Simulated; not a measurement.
# K on Al(100): change of the work function, part 3 of 5

Wanted: Δφ(θ) for K/Al(100), starting from the hollow site.

Plane-wave DFT, RPBE, built-in PAW (the session's first sound run).

So far, work function, upper face (eV): step 2 (the clean slab) 4.24; step 3 (37 atoms, coverage 0.111 ML, cell 3x3) 1.76.

## Step 4: The covered slab, k-mesh 5×5×1, coverage 0.25 ML

System of this step: KAl16 (K/Al(100)). The cell holds 17 atoms: 16 Al and 1 K. Cell: a = 5.728 Å, b = 5.728 Å, c = 26.984 Å, α = 90.0°, β = 90.0°, γ = 90.0°. Vacuum lies along c.

Another coverage, to see how the dipoles act on each other as their distance changes.

Contents of input.yaml:

```yaml
crystal:
  lattice:
    - [5.7275649276, 0.0, 0.0]
    - [0.0, 5.7275649276, 0.0]
    - [0.0, 0.0, 26.9836884685]
  atoms:
    - { symbol: Al, position: [0.25, 0.25, 0.333534832] }
    - { symbol: Al, position: [0.0, 0.0, 0.4085801692] }
    - { symbol: Al, position: [0.25, 0.25, 0.4874436787] }
    - { symbol: Al, position: [0.0, 0.0, 0.5651567423] }
    - { symbol: Al, position: [0.25, 0.75, 0.333534832] }
    - { symbol: Al, position: [0.0, 0.5, 0.4085801692] }
    - { symbol: Al, position: [0.25, 0.75, 0.4874436787] }
    - { symbol: Al, position: [0.0, 0.5, 0.5651567423] }
    - { symbol: Al, position: [0.75, 0.25, 0.333534832] }
    - { symbol: Al, position: [0.5, 0.0, 0.4085801692] }
    - { symbol: Al, position: [0.75, 0.25, 0.4874436787] }
    - { symbol: Al, position: [0.5, 0.0, 0.5651567423] }
    - { symbol: Al, position: [0.75, 0.75, 0.333534832] }
    - { symbol: Al, position: [0.5, 0.5, 0.4085801692] }
    - { symbol: Al, position: [0.75, 0.75, 0.4874436787] }
    - { symbol: Al, position: [0.5, 0.5, 0.5651567423] }
    - { symbol: K, position: [0.25, 0.25, 0.666465168] }
kpoints:
  mp_grid: { grid: [5, 5, 1] }
hamiltonian:
  xc: rpbe
scf:
  occupations: { method: fermi_dirac, width: 0.1 }
  convergence: { dr2_threshold: 1.0e-08 }
efield:
  axis: 3
  dipole_correction: true
  ramp_position: 0.97
  ramp_width: 0.06
relax:
  f_tol: 0.02
  max_steps: 60
  constraints: [{ sites: [0, 1, 4, 5, 8, 9, 12, 13] }]
output:
  bader: true
  dos: { projected: true, e_range: [-8, 4] }
  write_potential: true
  write_density: true
  volumetric_format: npy
  elf: true
```

Command:

```
$ dft run input.yaml --threads 4 --pin off --max-ram 6144MiB --backend cpu --events-out ev --progress --plain --runs-dir out
```

Numbers of over 12 decimals in the logs are rounded to 6 here.

What it wrote:

```text
[...]
Crystal: 17 atoms, lattice volume = 885.200 Å³
Basis set: ecut = 420 eV, 17399 PW (Γ), exchange–correlation on 80×80×384 points (8 copies of the dense FFT grid, shifted against one another)
Bands: 46, of which v1, the nominal top of the filled ones, is band 29 counted from 1 (28 counted from 0)
Symmetry: 8 space group operations
[...]
k-points: 6 of 25
[...]
SCF iter   1: F=—  HF=-10186.152164 eV  |F-HF|=—  |Δ(HF+E_count)|=         —  Δρ=1.52e-3  dr2=2.65e-1  ethr=1.77e-3  p=0.400 e·Å  D=8.18e-2 V/Å  ΔV_dip=-2.21 eV  dr2_dipole=1.99e-1  V_vac-E_F(+/−)=1.81/4.02 eV  ⟨swp⟩=20.7  Hψ=2396  notcnv=0
[...]
SCF iter  10: F=-10186.143166 eV  HF=-10186.143166 eV  |F-HF|=5.48e-9  |Δ(HF+E_count)|=   6.74e-8  Δρ=3.13e-7  dr2=8.99e-9  ethr=1.75e-11  p=0.447 e·Å  D=9.14e-2 V/Å  ΔV_dip=-2.47 eV  dr2_dipole=5.31e-9  V_vac-E_F(+/−)=1.77/4.24 eV  ⟨swp⟩=17.2  Hψ=2032  notcnv=0
SCF 1 converged in 10 iterations: F = -10186.143166 eV  dr2 = 8.99e-9
[...]
relax step   1: F+E_penalty+E_count = -10186.14316620 eV  Δ(F+E_penalty+E_count) = +0.000e0 eV  max|allowed force component| = 3.684e-1 eV/Å  Δτ_max = 0.0000 Å  (10 SCF iters, accepted)
[...]
SCF iter  10: F=-10186.166087 eV  HF=-10186.166087 eV  |F-HF|=4.66e-10  |Δ(HF+E_count)|=   1.35e-8  Δρ=1.88e-7  dr2=1.57e-9  ethr=1.75e-11  p=0.437 e·Å  D=8.94e-2 V/Å  ΔV_dip=-2.41 eV  dr2_dipole=3.90e-10  V_vac-E_F(+/−)=1.83/4.24 eV  ⟨swp⟩=11.2  Hψ=1770  notcnv=0
SCF 2 converged in 10 iterations: F = -10186.166087 eV  dr2 = 1.57e-9
relax step   2: F+E_penalty+E_count = -10186.16608710 eV  Δ(F+E_penalty+E_count) = -2.292e-2 eV  max|allowed force component| = 2.141e-1 eV/Å  Δτ_max = 0.0476 Å  (10 SCF iters, accepted)
SCF iter   1: F=—  HF=-10186.179292 eV  |F-HF|=—  |Δ(HF+E_count)|=         —  Δρ=6.47e-4  dr2=2.95e-2  ethr=6.72e-4  p=0.437 e·Å  D=8.94e-2 V/Å  ΔV_dip=-2.41 eV  dr2_dipole=8.67e-3  V_vac-E_F(+/−)=1.83/4.24 eV  ⟨swp⟩=3.2  Hψ=708  notcnv=0
[...]
SCF iter   9: F=-10186.178255 eV  HF=-10186.178255 eV  |F-HF|=2.88e-9  |Δ(HF+E_count)|=   7.95e-9  Δρ=3.33e-7  dr2=3.42e-9  ethr=1.75e-11  p=0.421 e·Å  D=8.61e-2 V/Å  ΔV_dip=-2.32 eV  dr2_dipole=1.80e-14  V_vac-E_F(+/−)=1.92/4.24 eV  ⟨swp⟩=10.5  Hψ=1835  notcnv=0
SCF 3 converged in 9 iterations: F = -10186.178255 eV  dr2 = 3.42e-9
relax step   3: F+E_penalty+E_count = -10186.17825458 eV  Δ(F+E_penalty+E_count) = -1.217e-2 eV  max|allowed force component| = 3.734e-2 eV/Å  Δτ_max = 0.1141 Å  (9 SCF iters, accepted)
SCF iter   1: F=—  HF=-10186.178592 eV  |F-HF|=—  |Δ(HF+E_count)|=         —  Δρ=1.78e-4  dr2=2.43e-3  ethr=3.62e-5  p=0.421 e·Å  D=8.61e-2 V/Å  ΔV_dip=-2.32 eV  dr2_dipole=5.29e-5  V_vac-E_F(+/−)=1.92/4.24 eV  ⟨swp⟩=2.0  Hψ=606  notcnv=0
[...]
SCF iter   8: F=-10186.179061 eV  HF=-10186.179061 eV  |F-HF|=3.51e-10  |Δ(HF+E_count)|=   8.01e-9  Δρ=4.56e-7  dr2=4.14e-9  ethr=1.75e-11  p=0.417 e·Å  D=8.53e-2 V/Å  ΔV_dip=-2.30 eV  dr2_dipole=3.04e-10  V_vac-E_F(+/−)=1.94/4.24 eV  ⟨swp⟩=10.7  Hψ=1866  notcnv=0
SCF 4 converged in 8 iterations: F = -10186.179061 eV  dr2 = 4.14e-9
relax step   4: F+E_penalty+E_count = -10186.17906109 eV  Δ(F+E_penalty+E_count) = -8.065e-4 eV  max|allowed force component| = 7.046e-3 eV/Å  Δτ_max = 0.0223 Å  (8 SCF iters, accepted)
[...]
SCF converged after 8 iterations
Free energy (F): -10186.179061 eV
[...]
Internal energy: -10185.882776 eV  (E = F + TS)
E sigma→0 (E₀):  -10186.030918 eV
Entropy (-TS):   -0.296285 eV (-17.429 meV/atom)
Fermi energy:    0.663001 eV
Dipole field:    D = 0.085331 V/Å  (p = 0.417434 e·Å, saw-weighted, corrected)
Work function:   Φ+ = 1.9402 eV   Φ− = 4.2430 eV
[...]
--- Forces (eV/Å), atoms counted from 1 ---
  atom   1  Al    -0.00000000     0.00000000    -0.21650043
  atom   2  Al    -0.00422205    -0.00422205     0.22249213
  atom   3  Al    -0.00000000     0.00000000     0.00174840
  atom   4  Al     0.00164198     0.00164198     0.00072466
  atom   5  Al    -0.00000000     0.00000000    -0.22506592
  atom   6  Al    -0.00422205     0.00422205     0.22249213
  atom   7  Al    -0.00000000     0.00000000     0.00301351
  atom   8  Al     0.00164198    -0.00164198     0.00072466
  atom   9  Al     0.00000000     0.00000000    -0.22506592
  atom  10  Al     0.00422205    -0.00422205     0.22249213
  atom  11  Al    -0.00000000     0.00000000     0.00301351
  atom  12  Al    -0.00164198     0.00164198     0.00072466
  atom  13  Al     0.00000000     0.00000000    -0.22891164
  atom  14  Al     0.00422205     0.00422205     0.22249213
  atom  15  Al    -0.00000000     0.00000000     0.00187774
  atom  16  Al    -0.00164198    -0.00164198     0.00072466
  atom  17  K     -0.00000000     0.00000000    -0.00704601
  max |Σ_I F_I| component: 6.96e-5 eV/Å
--- Band table (eV; the first three rows and the last of 6) ---
  k-point 0: bands = [... 25 lower, -0.2974, -0.2474, 0.4378, 0.4378, 0.4799, 0.5390, 0.5401, 0.9888, ... 13 higher]
  k-point 1: bands = [... 25 lower, -0.1168, 0.5316, 0.5845, 0.6180, 0.6675, 0.7045, 1.0194, 1.0507, ... 13 higher]
  k-point 2: bands = [... 25 lower, -0.5280, -0.1828, 0.0862, 1.0906, 1.1806, 1.1963, 1.3132, 1.8882, ... 13 higher]
  k-point 5: bands = [... 25 lower, 0.4715, 0.6906, 0.6971, 0.8369, 1.1421, 1.3590, 1.3766, 1.9188, ... 13 higher]
--- Relaxed structure (4 steps of the walk, 4 accepted, 0 SCFs on fresh bases) ---
  F+E_penalty+E_count = -10186.17906109 eV   max|allowed force component| = 7.046e-3 eV/Å
  atoms:
    - { symbol: Al, position: [0.25, 0.25, 0.333535] }
    - { symbol: Al, position: [0.0, 0.0, 0.408580] }
    - { symbol: Al, position: [0.25, 0.25, 0.487586] }
    - { symbol: Al, position: [-0.00146245, -0.00146245, 0.564717] }
    - { symbol: Al, position: [0.25, 0.75, 0.333535] }
    - { symbol: Al, position: [0.0, 0.5, 0.408580] }
    - { symbol: Al, position: [0.25, 0.75, 0.487456] }
    - { symbol: Al, position: [-0.00146245, 0.501462, 0.564717] }
    - { symbol: Al, position: [0.75, 0.25, 0.333535] }
    - { symbol: Al, position: [0.5, 0.0, 0.408580] }
    - { symbol: Al, position: [0.75, 0.25, 0.487456] }
    - { symbol: Al, position: [0.501462, -0.00146245, 0.564717] }
    - { symbol: Al, position: [0.75, 0.75, 0.333535] }
    - { symbol: Al, position: [0.5, 0.5, 0.408580] }
    - { symbol: Al, position: [0.75, 0.75, 0.487347] }
    - { symbol: Al, position: [0.501462, 0.501462, 0.564717] }
    - { symbol: K, position: [0.25, 0.25, 0.673286] }
--- Bader charges: 17 sites ---
  site symbol  charge [e]  shift [e]
     0     Al      0.0222     0.0000
     1     Al     -0.0095     0.0000
     2     Al     -0.0431     0.0000
     3     Al     -0.1314     0.0000
     4     Al      0.0190     0.0000
     5     Al     -0.0095     0.0000
     6     Al     -0.0322     0.0000
     7     Al     -0.1314     0.0000
     8     Al      0.0190     0.0000
     9     Al     -0.0095     0.0000
    10     Al     -0.0322     0.0000
    11     Al     -0.1314     0.0000
    12     Al      0.0170     0.0000
    13     Al     -0.0095     0.0000
    14     Al     -0.0107     0.0000
    15     Al     -0.1314     0.0000
    16      K      0.6046     0.0000
  estimated error of the sums over rays = 6.7e-4 e
```

Run time: 2.3 min. Hardware: 4 threads of Arm Neoverse N1, shared host; peak memory 1.2 GiB; 6.5 min of CPU time.

Relaxation path:

```tsv
step	energy less that of the first step (eV)	largest force component (eV/Å)
1	0.0000	0.3684
2	-0.0229	0.2141
3	-0.0351	0.0373
4	-0.0359	0.0070
```

The run keeps the 8 symmetry operations that it works with, so distortions that break them were not tested.

The atoms that moved most (Å):

```tsv
atom	dx	dy	dz	length
K17	0.000	0.000	0.184	0.184
Al16	0.008	0.008	-0.012	0.017
Al8	-0.008	0.008	-0.012	0.017
Al12	0.008	-0.008	-0.012	0.017
Al4	-0.008	-0.008	-0.012	0.017
```

Final coordinates:

```cif
data_structure
_symmetry_space_group_name_H-M 'P 1'
_symmetry_Int_Tables_number 1
_cell_length_a 5.7276
_cell_length_b 5.7276
_cell_length_c 26.9837
_cell_angle_alpha 90.000
_cell_angle_beta 90.000
_cell_angle_gamma 90.000
_cell_volume 885.20
loop_
_atom_site_label
_atom_site_type_symbol
_atom_site_fract_x
_atom_site_fract_y
_atom_site_fract_z
_atom_site_occupancy
Al1 Al 0.25000 0.25000 0.33353 1
Al2 Al 0.00000 0.00000 0.40858 1
Al3 Al 0.25000 0.25000 0.48759 1
Al4 Al 0.99854 0.99854 0.56472 1
Al5 Al 0.25000 0.75000 0.33353 1
Al6 Al 0.00000 0.50000 0.40858 1
Al7 Al 0.25000 0.75000 0.48746 1
Al8 Al 0.99854 0.50146 0.56472 1
Al9 Al 0.75000 0.25000 0.33353 1
Al10 Al 0.50000 0.00000 0.40858 1
Al11 Al 0.75000 0.25000 0.48746 1
Al12 Al 0.50146 0.99854 0.56472 1
Al13 Al 0.75000 0.75000 0.33353 1
Al14 Al 0.50000 0.50000 0.40858 1
Al15 Al 0.75000 0.75000 0.48735 1
Al16 Al 0.50146 0.50146 0.56472 1
K17 K 0.25000 0.25000 0.67329 1
```

This step gave:

| Quantity | Value |
| --- | --- |
| energy at zero smearing | -10186.0309 eV |
| work function, upper face | 1.940 eV |
| work function, lower face | 4.243 eV |
| dipole along the normal | 0.4174 e·Å |
| step between the vacuum levels | -2.303 eV |

The density of states has structure finer than the step of the table below, so its rows give means over 0.25 eV, whole bins alone (the curve runs from -8 to 1.98 eV). Peaks (eV: height): 0.030: 23.7, 0.480: 17.5, 0.690: 45.6, 1.260: 14.9, 1.740: 16.6, 1.830: 24.1, 1.920: 22.8.

Table of density of states by energy, zero at the Fermi level; means over each step:

```tsv
energy (eV)	density of states (states/eV a cell)
-7.75	2.58
-7.50	5.45
-7.25	2.19
-7.00	2.40
-6.75	3.54
-6.50	4.34
-6.25	3.06
-6.00	6.23
-5.75	4.80
-5.50	4.09
-5.25	2.43
-5.00	1.95
-4.75	5.06
-4.50	5.64
-4.25	5.30
-4.00	5.79
-3.75	7.04
-3.50	4.82
-3.25	4.80
-3.00	4.50
-2.75	9.03
-2.50	4.47
-2.25	5.68
-2.00	7.89
-1.75	7.71
-1.50	9.54
-1.25	5.81
-1.00	5.26
-0.75	6.07
-0.50	8.03
-0.25	9.41
0.00	9.69
0.25	5.00
0.50	13.2
0.75	13.2
1.00	5.86
1.25	8.77
1.50	8.54
1.75	12.6
```

Projected DOS per atom over height of the atomic layer and energy from the Fermi level. Layers: Al4 Al4 Al4 Al4 K from below.

Ten even steps from '0' (0.00 states/eV) to '9' (1.18 states/eV), each cell a mean:
```
54461
32243
33336
43349
42255
42250
32230
43340
43330
32230
43340
22220
33230
32230
33330
01100
12210
23320
12210
12210
12210
01100
```
Columns: height of the atomic layer (Å) from 9 to 18.2 (not evenly spaced); rows upwards: energy from the Fermi level (eV) from -7.96 to 1.95.

ELF in the ca plane at fractional y = 0.250, with atoms of Al and K within 0.2 Å of it. It is the smooth field of the valence electrons, not physical close to the nuclei.

Ten even steps from '0' (0.01) to '9' (0.87), each cell a mean:
```
98766666666777766677764200000000245543210000
75666554567645665555543200000001345433210000
11145433456200364333321100000012444432110000
24134322354021154222211100000123444432110000
21145433456201364333322100000012444432110000
75666555567645665555543200000001345443210000
98766666666777766677764200000000245543210000
88766776666677766778874101221000135554211000
87776665566766766667652026886200024554321000
42355444456412565444430179999510014555321000
13135322355011254322210399799720013565321000
13135322355011254322210399799720013565321000
42355544456412565444430179999510014555321000
88776665566767766667652026886200024554321000
88766777666677766788874101221000035554211000
```
Columns run along c (16.0 Å, from fractional 0.32 to 0.92 of the cell), rows up along a (5.7 Å). Atoms in or near the plane, at fractional coordinates: Al at (0.33, 0.25), Al at (0.49, 0.25), Al at (0.33, 0.75), Al at (0.49, 0.75), K at (0.67, 0.25).

Valence density in the ca plane at fractional y = 0.250, with atoms of Al and K within 0.2 Å of it. It is the smooth field of the valence electrons, not physical close to the nuclei.

Values in e/Å³, 8 rows by 16 columns, each cell a mean:
```
0.2 0.2 0.2 0.2 0.2 0.2 0.2 0.1 0.0 0.0 0.0 0.0 0.0 0.0 0.0 0.0
0.1 0.2 0.1 0.2 0.1 0.2 0.1 0.1 0.0 0.0 0.0 0.0 0.0 0.0 0.0 0.0
0.1 0.2 0.1 0.2 0.1 0.2 0.1 0.1 0.0 0.0 0.0 0.0 0.0 0.0 0.0 0.0
0.2 0.2 0.2 0.2 0.2 0.2 0.2 0.1 0.0 0.0 0.0 0.0 0.0 0.0 0.0 0.0
0.2 0.2 0.2 0.2 0.2 0.2 0.2 0.1 0.1 0.6 0.2 0.0 0.0 0.0 0.0 0.0
0.1 0.2 0.1 0.2 0.1 0.2 0.1 0.1 0.3 3.3 1.2 0.0 0.0 0.0 0.0 0.0
0.1 0.2 0.1 0.2 0.1 0.2 0.1 0.1 0.2 2.5 0.9 0.0 0.0 0.0 0.0 0.0
0.2 0.2 0.2 0.2 0.2 0.2 0.2 0.1 0.1 0.2 0.1 0.0 0.0 0.0 0.0 0.0
```
Columns run along c (16.0 Å, from fractional 0.32 to 0.92 of the cell), rows up along a (5.7 Å). Atoms in or near the plane, at fractional coordinates: Al at (0.33, 0.25), Al at (0.49, 0.25), Al at (0.33, 0.75), Al at (0.49, 0.75), K at (0.67, 0.25).

Electrostatic potential energy in the ca plane at fractional y = 0.250, with atoms of Al and K within 0.2 Å of it. With pseudopotentials it is smooth inside the atoms' cores, unlike the true potential.

Ten even steps from '0' (-18 eV) to '9' (4 eV), each cell a mean:
```
66788888888766788888999999888899999999999999
11258888886211478889999999999999999999999999
13126899973032158999999999999999999999999999
45216899972254148999999999999999999999999999
13126899973032158999999999999999999999999999
21258888886311478889999999999999999999999999
66788888888766788888999999888899999999999999
77788877888877898888999987778889999999999999
43578888887534688888999874346788999999999999
01137889885111268999999730002678999999999999
35216899972154048999998610000578999999999999
35216899972154148999998610000578999999999999
01037889885110268999999730002688999999999999
43578888887544688888999874346788999999999999
77888877888877898888999988778889999999999999
```
Columns run along c (16.0 Å, from fractional 0.32 to 0.92 of the cell; values clipped at the 3rd and 97th percentile), rows up along a (5.7 Å). Atoms in or near the plane, at fractional coordinates: Al at (0.33, 0.25), Al at (0.49, 0.25), Al at (0.33, 0.75), Al at (0.49, 0.75), K at (0.67, 0.25).

The relaxation took 4 steps and lowered the energy by 0.036 eV; the largest force on the free atoms ends at 0.0070 eV/Å.

By hand: a sheet of dipoles makes a step −p/(ε₀A) in the electron's potential. With e/ε₀ = 180.95 V·Å, p = 0.4174 e·Å and A = 32.80 Å², that is −180.95 × (0.4174) / 32.80 = -2.303 eV, and the two vacuum levels of the run differ by -2.303 eV.

The covered face has 1.94 eV, -2.30 eV against the clean one; the bare back face has moved by -0.02 eV, a measure of how thin the slab is.

## Step 5: Adsorbate added, k-mesh 5×5×1, coverage 0.5 ML

System of this step: KAl8 (K/Al(100)). The cell holds 18 atoms: 16 Al and 2 K. Its edges and angles: a = 5.728 Å, b = 5.728 Å, c = 26.984 Å, α = 90.0°, β = 90.0°, γ = 90.0°. Vacuum lies along c.

Another coverage, to see how the dipoles act on each other as their distance changes.

Changes to input.yaml since step 4:

```diff
@@ -23,2 +23,3 @@
     - { symbol: K, position: [0.25, 0.25, 0.666465168] }
+    - { symbol: K, position: [0.75, 0.75, 0.666465168] }
 kpoints:
@@ -45,2 +46 @@
   volumetric_format: npy
-  elf: true
```

What it wrote:

```text
[...]
Crystal: 18 atoms, lattice volume = 885.200 Å³
Basis set: ecut = 420 eV, 17399 PW (Γ), exchange–correlation on 80×80×384 points (8 copies of the dense FFT grid, shifted against one another)
Bands: 51, of which v1, the nominal top of the filled ones, is band 33 counted from 1 (32 counted from 0)
Symmetry: 16 space group operations
[...]
2     Al     -0.0243     0.0000
     3     Al     -0.1892     0.0000
     4     Al      0.0173     0.0000
     5     Al     -0.0080     0.0000
     6     Al     -0.0326     0.0000
     7     Al     -0.1892     0.0000
[...]
14     Al     -0.0243     0.0000
    15     Al     -0.1892     0.0000
    16      K      0.4166     0.0000
    17      K      0.4166     0.0000
  estimated error of the sums over rays = 6.4e-4 e
[key lines of the parts left out:]
SCF converged after 7 iterations
Free energy (F): -11728.448299 eV
Fermi energy:    0.833647 eV
Dipole field:    D = 0.061468 V/Å  (p = 0.300695 e·Å, saw-weighted, corrected)
Work function:   Φ+ = 2.5873 eV   Φ− = 4.2460 eV
```

Elapsed: 2.5 min, on 4 threads; peak memory 1.3 GiB; 7 min of CPU time.

The steps of the relaxation:

```tsv
step	energy less that of the first step (eV)	largest force component (eV/Å)
1	0.0000	0.5193
2	-0.1033	0.2409
3	-0.1388	0.0481
4	-0.1404	0.0338
5	-0.1411	0.0008
```

Forces are held to the 16 operations that the run works with; a distortion that breaks them can't arise in this run.

The atoms that moved most (Å):

```tsv
atom	dx	dy	dz	length
K18	0.000	0.000	0.295	0.295
K17	0.000	0.000	0.295	0.295
Al4	0.000	0.000	-0.011	0.011
Al8	0.000	0.000	-0.011	0.011
Al16	0.000	0.000	-0.011	0.011
Al12	0.000	0.000	-0.011	0.011
```

The relaxed structure:

```
Al K
1.0
     5.72756    0.00000    0.00000
     0.00000    5.72756    0.00000
     0.00000    0.00000   26.98369
Al K
16 2
Direct
  0.25000 0.25000 0.33353
  0.00000 0.00000 0.40858
  0.25000 0.25000 0.48756
  0.00000 0.00000 0.56475
  0.25000 0.75000 0.33353
  0.00000 0.50000 0.40858
  0.25000 0.75000 0.48755
  0.00000 0.50000 0.56475
  0.75000 0.25000 0.33353
  0.50000 0.00000 0.40858
  0.75000 0.25000 0.48755
  0.50000 0.00000 0.56475
  0.75000 0.75000 0.33353
  0.50000 0.50000 0.40858
  0.75000 0.75000 0.48756
  0.50000 0.50000 0.56475
  0.25000 0.25000 0.67739
  0.75000 0.75000 0.67739
```

The relaxation took 5 steps and lowered the energy by 0.14 eV; the largest force on the free atoms ends at 7.6e-4 eV/Å.

The covered face has 2.59 eV, -1.65 eV against the clean one; the bare back face has moved by -0.01 eV, a measure of how thin the slab is.

## Step 6: Work function against coverage

This step: plane-wave DFT, RPBE, built-in PAW; work function against coverage.

The runs are now put side by side.

Numbers from this step:

- work function of the clean face: 4.238 eV
- largest change of the work function: -2.480 eV

Table of work function of the covered face by coverage:

```tsv
coverage (adsorbates/nm²)	work function of the covered face (eV)
0.00	4.24
1.35	1.76
3.05	1.94
6.10	2.59
```

The dipole per adsorbate comes from the change of the cell's dipole. Coverage, by row:

```tsv
coverage (1/nm²)	coverage (ML)	work function (eV)	change (eV)	dipole per adsorbate, positive end outwards (debye)	mean height of the added atoms over the highest substrate atom (Å)
1.355	0.1111	1.758	-2.48	4.821	2.845
3.048	0.25	1.94	-2.298	1.986	2.93
6.097	0.5	2.587	-1.651	0.713	3.039
```

[end of part 3 of 5]

[Logs are printed without paths, hosts, clocks, repeated set-up lines and the standing remarks that a program may print on its own settings, such as how far it seeks lower states.]

[Hosts, paths, dates, database ids (printed as entryN), source tags and the programs' standing remarks are cut or masked in the printed files.]

[Maps of the electrostatic potential energy from the program leave out the sawtooth potential of an applied field or a dipole correction, so their vacuum need not be flat; planar profiles and work functions include it.]

[The density of states shown here was stored with 400 of the rows of the run's finer table, so its peaks can read low, often by over a quarter, or be missed, and its means over a window can be off by a tenth or more.]
